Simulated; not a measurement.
# Structural relaxation of random alloy of the zinc-blende GaP-GaAs line, x = 0.25 (64 atoms), part 3 of 3

How does random alloy of the zinc-blende GaP-GaAs line, x = 0.25 (64 atoms) relax, and what do bonds, charges and levels look like afterwards?

Kohn-Sham DFT, PBE, PAW (set soft_2), plane waves.

The cell: 32 Ga, 24 P and 8 As. The host structure and its lattice constant were typed by rule, without a check against the phase diagram. Only the Γ point is sampled in the main run, in a cell whose shortest periodic width is 11 Å.

So far. Step 3 (Cell and atoms relaxed): The relaxation changed the energy by -14.4 meV/atom, and atoms moved by 0.058 Å r.m.s., 0.11 Å at most. Step 6 (K-mesh 2×2×2): Forces differ from those of the single point at the relaxed geometry by 9.7 meV/Å r.m.s.; the energy by -79 meV/atom, the pressure by -0.30 GPa and the gap by +0.013 eV. It took 3.7 min and 8 cycles; the reference's time can't be set against it, since the two runs asked for unlike analyses.

## (7) Functional HSE06

HSE06 mixes in a quarter of exact exchange at short range, which counters self-interaction, at a higher cost.

This step: Kohn-Sham DFT, HSE06, PAW (set soft_2), plane waves.

Contents of input.yaml:

```yaml
crystal:
  lattice:
    - [11.14338, -8.0e-05, -0.00014]
    - [-8.0e-05, 11.1431, -0.00021]
    - [-0.00014, -0.00021, 11.14255]
  atoms:
    [... the 64 atom lines of step 5 ...]
kpoints:
  mp_grid: { grid: [1, 1, 1] }
hamiltonian:
  xc: hse06
scf:
  occupations: { method: fermi_dirac, width: 0.025 }
output:
  forces: true
  stress: true
  populations: true
  dos:
    method: { smearing: { sigma: 0.08 } }
    de: 0.05
    projected: { site_lists: { As: [As], Ga: [Ga], P: [P] } }
  eigenvalues: true
```

The run is started by

```console
dft run input.yaml --threads 4 --pin off --max-ram 8192MiB --backend cpu --events-out ev --progress --plain --runs-dir out
```

Numbers of over 12 decimals in the logs are rounded to 6 here.

Log:

```text
Warning: output.stress: scf.convergence.dr2_threshold = 1e-7 eV (the SCF's general default) is looser than the 1.6e-9 eV advised for a printed stress (1e-10 eV for each atom of the cell: 64, of which 16 are counted). What an SCF threshold leaves in a stress goes as its square root, and in the free energy as the threshold itself, and one threshold admits the most on a small cell: [...]
Warning: output.stress: scf.exx.energy_threshold = 1e-6 eV is looser than the 1.6e-7 eV advised for a stress under a hybrid functional (1e-8 eV for each atom of the cell: 64, of which 16 are counted). Every SCF of the exchange loop can meet its threshold on dr2 while the loop round them stops early: [...]
exact exchange: scf.exx.singularity resolves to wigner_seitz, which cuts the screened interaction at the faces of the exchange supercell's Wigner-Seitz cell, so that each pair interacts once, at the shortest of its separations (the periodic images that this leaves out come, [...]
[...]
Crystal: 64 atoms, lattice volume = 1383.590 Å³
Basis set: ecut = 420 eV, 27081 PW (Γ), exchange–correlation on 150×150×150 points (8 copies of the dense FFT grid, shifted against one another)
Bands: 394, of which v1, the nominal top of the filled ones, is band 328 counted from 1 (327 counted from 0)
Symmetry: 1 space group operations
[...]
k-points: 1
[...]
SCF iter   1: F=—  HF=-178062.720687 eV  |F-HF|=—  |Δ(HF+E_count)|=         —  Δρ=1.59e-3  dr2=2.17e-2  ethr=1.77e-3  ⟨swp⟩=20.0  Hψ=1647  notcnv=1
[...]
SCF iter   5: F=-178062.735045 eV  HF=-178062.735126 eV  |F-HF|=8.15e-5  |Δ(HF+E_count)|=   3.92e-5  Δρ=5.68e-5  dr2=1.19e-4  ethr=1.13e-7  ⟨swp⟩=6.0  Hψ=822  notcnv=0  defer=8
SCF 1 stopped early in 5 iterations: F = -178062.735045 eV  dr2 = 1.19e-4
[...]
Exchange kernel: α = 0.2500, screened, ω = 0.2079 Å⁻¹, Wigner–Seitz truncation, v(0) = 953.2128 eV·Å³, q-mesh 1×1×1, nearest image of the exchange supercell L = 11.14 Å, pair-density grid 50×50×50, without the augmentation charges, whose exchange is taken in its separable form (sized by the pseudopotential files, [...]
Frozen-core exchange: fock
SCF iter   1: F=—  HF=-178102.659182 eV  |F-HF|=—  |Δ(HF+E_count)|=         —  Δρ=1.27e-2  dr2=8.91e-1  ethr=1.82e-7  ⟨swp⟩=18.0  Hψ=2444  notcnv=0
[...]
SCF iter   7: F=—  HF=-178102.425846 eV  |F-HF|=—  |Δ(HF+E_count)|=   7.57e-3  Δρ=2.33e-4  dr2=5.00e-4  ethr=1.23e-8  ⟨swp⟩=6.0  Hψ=1483  notcnv=0  defer=3
SCF iter   8: F=-178102.425548 eV  HF=-178102.425554 eV  |F-HF|=6.34e-6  |Δ(HF+E_count)|=   2.91e-4  Δρ=2.38e-5  dr2=1.30e-5  ethr=1.23e-8  ⟨swp⟩=4.0  Hψ=1241  notcnv=0
SCF 2 stopped early in 8 iterations: F = -178102.425548 eV  dr2 = 1.30e-5
  Residual-converged pass: ⟨swp⟩=4.0  Hψ=943  notcnv=0  max |occ|·‖R‖ = 5.9e-6 eV (tolerance 6.7e-6 eV)  dr2=1.30e-5  dr2_onsite=1.06e-6  max |Δocc| = 0.0e0
hybrid outer 1: dexx = +3.033e-1 eV, tail = 8.94e-4 eV
[...]
Frozen-core exchange: fock
SCF iter   1: F=—  HF=-178102.420525 eV  |F-HF|=—  |Δ(HF+E_count)|=         —  Δρ=5.30e-5  dr2=6.71e-5  ethr=6.81e-7  ⟨swp⟩=17.0  Hψ=1021  notcnv=0
[...]
SCF iter   7: F=—  HF=-178102.420554 eV  |F-HF|=—  |Δ(HF+E_count)|=   5.58e-8  Δρ=6.99e-7  dr2=1.87e-8  ethr=2.82e-12 (applied; sched 2.08e-12)  ⟨swp⟩=6.0  Hψ=1157  notcnv=0  defer=8
SCF iter   8: F=-178102.420554 eV  HF=-178102.420554 eV  |F-HF|=4.42e-9  |Δ(HF+E_count)|=   2.76e-9  Δρ=2.48e-7  dr2=5.32e-9  ethr=2.82e-12 (applied; sched 2.08e-12)  ⟨swp⟩=4.0  Hψ=788  notcnv=0  defer=8
SCF 3 converged in 8 iterations: F = -178102.420554 eV  dr2 = 5.32e-9
[...]
hybrid outer 2: dexx = +3.089e-5 eV, tail = 4.44e-7 eV, Δε = 2.73e-3 eV (about 7.30e-5 eV left of the loop's levels), ΔF = 6.88e-3 eV/Å (tail 8.34e-4)
[...]
Frozen-core exchange: fock
SCF iter   1: F=—  HF=-178102.420551 eV  |F-HF|=—  |Δ(HF+E_count)|=         —  Δρ=1.52e-6  dr2=4.01e-8  ethr=3.38e-10  ⟨swp⟩=20.0  Hψ=1206  notcnv=8
[...]
SCF iter   3: F=-178102.420551 eV  HF=-178102.420551 eV  |F-HF|=5.53e-10  |Δ(HF+E_count)|=   2.74e-9  Δρ=2.69e-7  dr2=5.21e-9  ethr=3.01e-12 (applied; sched 2.27e-12)  ⟨swp⟩=3.0  Hψ=757  notcnv=0
SCF 4 converged in 3 iterations: F = -178102.420551 eV  dr2 = 5.21e-9
[...]
hybrid SCF converged: 3 outer / 19 inner (+5 warm-up), last move |dexx| = 1.78e-8 eV, tail = 1.17e-8 eV
Stability not checked: this state was not tested for a lower state beside it, because the functional holds exact exchange (a hybrid, or Hartree-Fock), whose exchange loop this test does not read (fock_operator; see scf.lower_state_search)
Free energy (F): -178102.420551 eV
Frozen-core exchange: fock
[...]
Internal energy: -178102.420551 eV  (E = F + TS)
E sigma→0 (E₀):  -178102.420551 eV
Fermi energy:    7.589309 eV
[...]
Σ components = -178102.420551   (vs F -178102.420551, Δ=-2.91e-11)
--- Forces (eV/Å), atoms counted from 1 ---
  atom   1  Ga     0.02178761    -0.02402900    -0.02176809
  atom   2  P      0.00051837    -0.00279252     0.00213490
  atom   3  Ga    -0.00013165     0.00173262    -0.00058768
  atom   4  P     -0.00332581     0.00224255     0.00581230
[...]
atom  64  P     -0.00095684     0.00219193    -0.00811104
  max |Σ_I F_I| component: 2.26e-4 eV/Å
--- Stress (GPa, compression-positive) ---
       -1.930491       0.000825      -0.000754
        0.000825      -1.928789      -0.000169
       -0.000754      -0.000169      -1.928086
  P = ⅓ Tr σ = -1.9291 GPa (-19.291 kbar)
--- Band table (eV) ---
[...]
--- Löwdin populations: 64 sites ---
  site symbol       q [e]
     0     Ga     12.8792
     1      P      5.0718
     2     Ga     12.8751
[...]
63      P      5.0658
  spilling = 0.002260 (of n_electrons = 656.000000)
```

Wall time 6.7 min (4 threads of Arm Neoverse V1, shared host); peak memory 4.4 GiB; 26 min of CPU time.

The program notes that the exchange threshold is loose for the stress and the SCF threshold is loose for the stress.

Geometry and reference: those of the single point at the relaxed geometry.

Forces differ from those of the single point at the relaxed geometry by 13 meV/Å r.m.s.; the pressure by -1.9 GPa and the gap by +0.96 eV. It took 6.7 min and 24 cycles; the reference's time can't be set against it, since the two runs asked for unlike analyses.

Numbers from this run:

| Property | Result |
| --- | --- |
| free energy | -178102.4206 eV |
| free energy per atom | -2782.8503 eV/atom |
| SCF cycles | 24 |
| pressure | -1.929 GPa |
| r.m.s. force component | 0.01305 eV/Å |
| longest force | 0.0436 eV/Å |
| Fermi energy | 7.589 eV |
| gap (highest filled to lowest empty level) | 2.1 eV |
| spilling of the projection | 0.00226 |

Löwdin charges by element (they lack the spilled electrons, 0.023 e an atom on average):

| element | coordination | atoms | mean charge (e) | spread | least | most |
| --- | --- | --- | --- | --- | --- | --- |
| As | all | 8 | -0.0854 | 0.0011 | -0.087 | -0.0839 |
| Ga | all | 32 | 0.121 | 0.0033 | 0.113 | 0.129 |
| P | all | 24 | -0.071 | 0.002 | -0.0752 | -0.0658 |

States in the cell by windows of 1 eV, zero at the Fermi level; the larger projections on atomic orbitals stand beside the total:

| from (eV) | to (eV) | total | P p | Ga p | Ga s | As p | P s |
| --- | --- | --- | --- | --- | --- | --- | --- |
| -18 | -17 | 0.5 | 0.0 | 0.0 | 0.0 | 0.0 | 0.0 |
| -17 | -15 | 0.0 | 0.0 | 0.0 | 0.0 | 0.0 | 0.0 |
| -15 | -14 | 2.0 | 0.0 | 0.0 | 0.9 | 0.0 | 0.8 |
| -14 | -13 | 12.0 | 0.4 | 2.7 | 2.8 | 0.1 | 3.9 |
| -13 | -12 | 32.0 | 0.8 | 7.4 | 5.4 | 0.3 | 12.6 |
| -12 | -11 | 18.0 | 0.0 | 5.4 | 0.0 | 0.0 | 9.4 |
| -11 | -9 | 0.0 | 0.0 | 0.0 | 0.0 | 0.0 | 0.0 |
| -9 | -8 | 19.8 | 7.4 | 1.5 | 8.7 | 1.8 | 0.1 |
| -8 | -7 | 6.8 | 2.2 | 0.3 | 3.3 | 0.9 | 0.1 |
| -7 | -6 | 23.4 | 7.9 | 2.6 | 7.5 | 2.4 | 2.1 |
| -6 | -5 | 10.8 | 4.4 | 0.5 | 2.9 | 0.9 | 1.5 |
| -5 | -4 | 49.4 | 22.8 | 17.1 | 1.6 | 6.9 | 0.5 |
| -4 | -3 | 12.1 | 6.1 | 4.0 | 0.0 | 1.9 | 0.0 |
| -3 | -2 | 62.1 | 33.5 | 16.3 | 0.0 | 11.6 | 0.0 |
| -2 | -1 | 6.8 | 3.5 | 1.0 | 0.0 | 2.2 | 0.0 |
| -1 | 0 | 0.8 | 0.5 | 0.1 | 0.0 | 0.2 | 0.0 |
| 0 | 1 | 0.6 | 0.0 | 0.0 | 0.3 | 0.0 | 0.2 |
| 1 | 2 | 33.4 | 4.0 | 10.9 | 8.7 | 1.3 | 3.9 |
| 2 | 3 | 24.0 | 4.2 | 8.4 | 5.2 | 1.4 | 1.8 |
| 3 | 4 | 18.0 | 2.6 | 7.5 | 1.8 | 0.8 | 1.9 |
| 4 | 5 | 40.0 | 10.1 | 14.7 | 4.6 | 2.9 | 0.0 |

Between -26 and -18 eV lie 319 more states.

The stored curve holds about 576 of the 656 electrons; the rest, give or take the few that broadening carries across the Fermi level, lie in deeper levels below its range.

The levels nearest the highest filled one (over half full), pooled over k-points and spins:

| level less the highest filled one (eV) | occupation |
| --- | --- |
| -1.01 | 2 |
| -0.999 | 2 |
| -0.954 | 2 |
| -0.0128 | 2 |
| -0.0064 | 2 |
| 0 | 2 |
| 2.10 | 0 |
| 2.18 | 0 |
| 2.18 | 0 |
| 2.18 | 0 |
| 2.19 | 0 |
| 2.22 | 0 |

## (8) Functional r2SCAN (500 eV)

The meta-GGA r2SCAN uses the kinetic energy density as well as the density and its gradient. Besides, the cutoff goes from 420 to 500 eV.

This step: Kohn-Sham DFT, r2SCAN, PAW (set soft_2), plane waves.

Edit input.yaml of step 7 so:

```diff
@@ -10,3 +10,3 @@
 hamiltonian:
-  xc: hse06
+  xc: r2scan
 scf:
```

Log:

```text
[...]
Crystal: 64 atoms, lattice volume = 1383.590 Å³
Basis set: ecut = 500 eV, 35033 PW (Γ), exchange–correlation on 360×360×360 points (64 copies of the dense FFT grid, shifted against one another)
Bands: 394, of which v1, the nominal top of the filled ones, is band 328 counted from 1 (327 counted from 0)
Symmetry: 1 space group operations
[...]
k-points: 1
[...]
SCF iter   1: F=—  HF=-178451.767306 eV  |F-HF|=—  |Δ(HF+E_count)|=         —  Δρ=9.27e-3  dr2=5.37e-1  dr2_τ=2.07e-1  ethr=1.77e-3  ⟨swp⟩=7.0  Hψ=1514  notcnv=0  defer=16
[...]
SCF iter   8: F=—  HF=-178452.114046 eV  |F-HF|=—  |Δ(HF+E_count)|=   4.99e-7  Δρ=4.54e-6  dr2=4.10e-7  dr2_τ=4.65e-9  ethr=3.60e-10  ⟨swp⟩=3.0  Hψ=629  notcnv=0  defer=55
SCF iter   9: F=-178452.114045 eV  HF=-178452.114045 eV  |F-HF|=2.62e-10  |Δ(HF+E_count)|=   7.80e-8  Δρ=1.47e-6  dr2=2.92e-8  dr2_τ=8.84e-10  ethr=1.52e-11  ⟨swp⟩=14.0  Hψ=1946  notcnv=0
SCF 1 converged in 9 iterations: F = -178452.114045 eV  dr2 = 2.92e-8
[...]
SCF converged after 9 iterations
Free energy (F): -178452.114045 eV
[...]
Internal energy: -178452.114045 eV  (E = F + TS)
E sigma→0 (E₀):  -178452.114045 eV
Fermi energy:    7.595054 eV
[...]
Σ components = -178452.114045   (vs F -178452.114045, Δ=0.00e0)
--- Forces (eV/Å), atoms counted from 1 ---
  atom   1  Ga     0.02287919    -0.02750713    -0.02359781
  atom   2  P      0.00058881    -0.00280675     0.00185682
  atom   3  Ga     0.00323551     0.00173882    -0.00135231
  atom   4  P     -0.00371803     0.00230532     0.00774013
[...]
atom  64  P     -0.00252895     0.00358841    -0.00998032
  max |Σ_I F_I| component: 3.22e-6 eV/Å
--- Stress (GPa, compression-positive) ---
       -2.503501       0.000792      -0.000861
        0.000792      -2.503360      -0.000313
       -0.000861      -0.000313      -2.501848
  P = ⅓ Tr σ = -2.5029 GPa (-25.029 kbar)
--- Band table (eV) ---
[...]
--- Löwdin populations: 64 sites ---
  site symbol       q [e]
     0     Ga     12.8954
     1      P      5.0487
     2     Ga     12.8960
[...]
63      P      5.0430
  spilling = 0.002361 (of n_electrons = 656.000000)
```

The job ended after 60 s (4 threads; peak memory 4.2 GiB; 3.9 min of CPU time).

Geometry and reference: those of the single point at the relaxed geometry.

Forces differ from those of the single point at the relaxed geometry by 15 meV/Å r.m.s.; the pressure by -2.5 GPa and the gap by +0.49 eV. It took 60 s and 9 cycles; the reference's time can't be set against it, since the two runs asked for unlike analyses.

## (9) Functional PBEsol

PBEsol restores the gradient expansion of exchange for slowly varying densities and usually gives shorter bonds in solids than PBE.

This step: Kohn-Sham DFT, PBEsol, PAW (set soft_2), plane waves.

Edit input.yaml of step 8 so:

```diff
@@ -10,3 +10,3 @@
 hamiltonian:
-  xc: r2scan
+  xc: pbesol
 scf:
```

Log:

```text
[...]
Crystal: 64 atoms, lattice volume = 1383.590 Å³
Basis set: ecut = 420 eV, 27081 PW (Γ), exchange–correlation on 150×150×150 points (8 copies of the dense FFT grid, shifted against one another)
Bands: 394, of which v1, the nominal top of the filled ones, is band 328 counted from 1 (327 counted from 0)
Symmetry: 1 space group operations
[...]
k-points: 1
[...]
SCF iter   1: F=—  HF=-176065.952478 eV  |F-HF|=—  |Δ(HF+E_count)|=         —  Δρ=1.93e-3  dr2=9.20e-2  ethr=1.77e-3  ⟨swp⟩=7.0  Hψ=1501  notcnv=0  defer=11
[...]
SCF iter   7: F=—  HF=-176065.860806 eV  |F-HF|=—  |Δ(HF+E_count)|=   3.82e-6  Δρ=5.12e-6  dr2=5.49e-7  ethr=3.76e-10  ⟨swp⟩=3.0  Hψ=689  notcnv=0  defer=55
SCF iter   8: F=-176065.860806 eV  HF=-176065.860806 eV  |F-HF|=2.94e-9  |Δ(HF+E_count)|=   2.41e-8  Δρ=1.60e-6  dr2=3.89e-8  ethr=1.52e-11  ⟨swp⟩=13.0  Hψ=2037  notcnv=0
SCF 1 converged in 8 iterations: F = -176065.860806 eV  dr2 = 3.89e-8
[...]
SCF converged after 8 iterations
Free energy (F): -176065.860806 eV
[...]
Internal energy: -176065.860806 eV  (E = F + TS)
E sigma→0 (E₀):  -176065.860806 eV
Fermi energy:    7.422314 eV
[...]
Σ components = -176065.860806   (vs F -176065.860806, Δ=0.00e0)
--- Forces (eV/Å), atoms counted from 1 ---
  atom   1  Ga     0.01138273    -0.01499961    -0.01191104
  atom   2  P      0.00044710     0.00008777     0.00180236
  atom   3  Ga     0.00255737     0.00168419    -0.00104600
  atom   4  P     -0.00199864     0.00038987     0.00218014
[...]
atom  64  P     -0.00388711     0.00439538    -0.00637156
  max |Σ_I F_I| component: 1.92e-6 eV/Å
--- Stress (GPa, compression-positive) ---
       -2.864193       0.000687      -0.000906
        0.000687      -2.863982      -0.000446
       -0.000906      -0.000446      -2.862941
  P = ⅓ Tr σ = -2.8637 GPa (-28.637 kbar)
--- Band table (eV) ---
[...]
--- Löwdin populations: 64 sites ---
  site symbol       q [e]
     0     Ga     12.9451
     1      P      5.0052
     2     Ga     12.9451
[...]
63      P      5.0007
  spilling = 0.002121 (of n_electrons = 656.000000)
```

Elapsed: 23 s, on 4 threads; peak memory 1.8 GiB; 87 s of CPU time.

Geometry and reference: those of the single point at the relaxed geometry.

Forces differ from those of the single point at the relaxed geometry by 7.5 meV/Å r.m.s.; the pressure by -2.9 GPa and the gap by -0.079 eV.

## (10) The ladder side by side

Differences are against the single point at the relaxed geometry (Kohn-Sham DFT, PBE, PAW (set soft_2), plane waves), whose r.m.s. force component is 0.00105 eV/Å. Energies are set beside the reference only for runs with its functional, potentials and electron count. Times are for 4 threads of Arm Neoverse V1, shared host. The reference's time includes grids, which some other runs skip.

| run | Δ force, r.m.s. (meV/Å) | Δ energy (meV/atom) | Δ pressure (GPa) | Δ gap (eV) | cycles | time | host memory (GiB) |
| --- | --- | --- | --- | --- | --- | --- | --- |
| reference | - | - | - | - | 9 | 24 s | 1.8 |
| k-mesh 2×2×2 | 9.72 | -79.5 | -0.300 | 0.0133 | 8 | 3.7 min | 6.1 |
| functional HSE06 | 13.1 | - | -1.93 | 0.961 | 24 | 6.7 min | 4.4 |
| functional r2SCAN (500 eV) | 14.6 | - | -2.51 | 0.495 | 9 | 60 s | 4.2 |
| functional PBEsol | 7.47 | - | -2.87 | -0.0786 | 8 | 23 s | 1.8 |

## (11) Results

| Item | Value |
| --- | --- |
| energy change in the relaxation | -14.39 meV/atom |
| r.m.s. displacement | 0.058 Å |
| largest displacement | 0.108 Å |
| free energy per atom | -2782.2305 eV/atom |
| density | 4.289 g/cm³ |
| pressure | 0.003924 GPa |
| r.m.s. force component | 0.00105 eV/Å |
| gap (highest filled to lowest empty level) | 1.138 eV |
| wall time of the 7 DFT runs | 14 min |

What this shows: Relaxation lowers the energy by 14.4 meV/atom and moves atoms by 0.058 Å r.m.s.; the r.m.s. force component goes from 0.34 to 0.0010 eV/Å. Displacements are taken in the final cell, so they leave out its strain. By the final cutoffs no bond was broken or made. The cell grew by 0.1 % in volume. First to last step the energy falls by 0.921 eV, across changes of basis; the largest move, 0.11 Å, is that of Ga41, with 1 other atom within 2 % of it. The Ga-As bonds change most in mean length: from 2.409 Å (spread 0.024) to 2.461 Å (spread 0.006). Counting bonds as in the table, all As atoms have 4, all Ga atoms have 4 and all P atoms have 4 bonded neighbours. The highest filled and lowest empty levels differ by 1.14 eV (at Γ alone); a semilocal functional tends to put such gaps too low.

Among the changes of functional, dispersion, potentials or spin set against this reference, functional r2SCAN (500 eV) moves the forces most, by 15 meV/Å r.m.s. The gap changes by +0.96 eV with HSE06.

[Logs are printed without paths, hosts, clocks, repeated set-up lines and the standing remarks that a program may print on its own settings, such as how far it seeks lower states.]

[Hosts, paths, dates, database ids (printed as entryN), source tags and the programs' standing remarks are cut or masked in the printed files.]
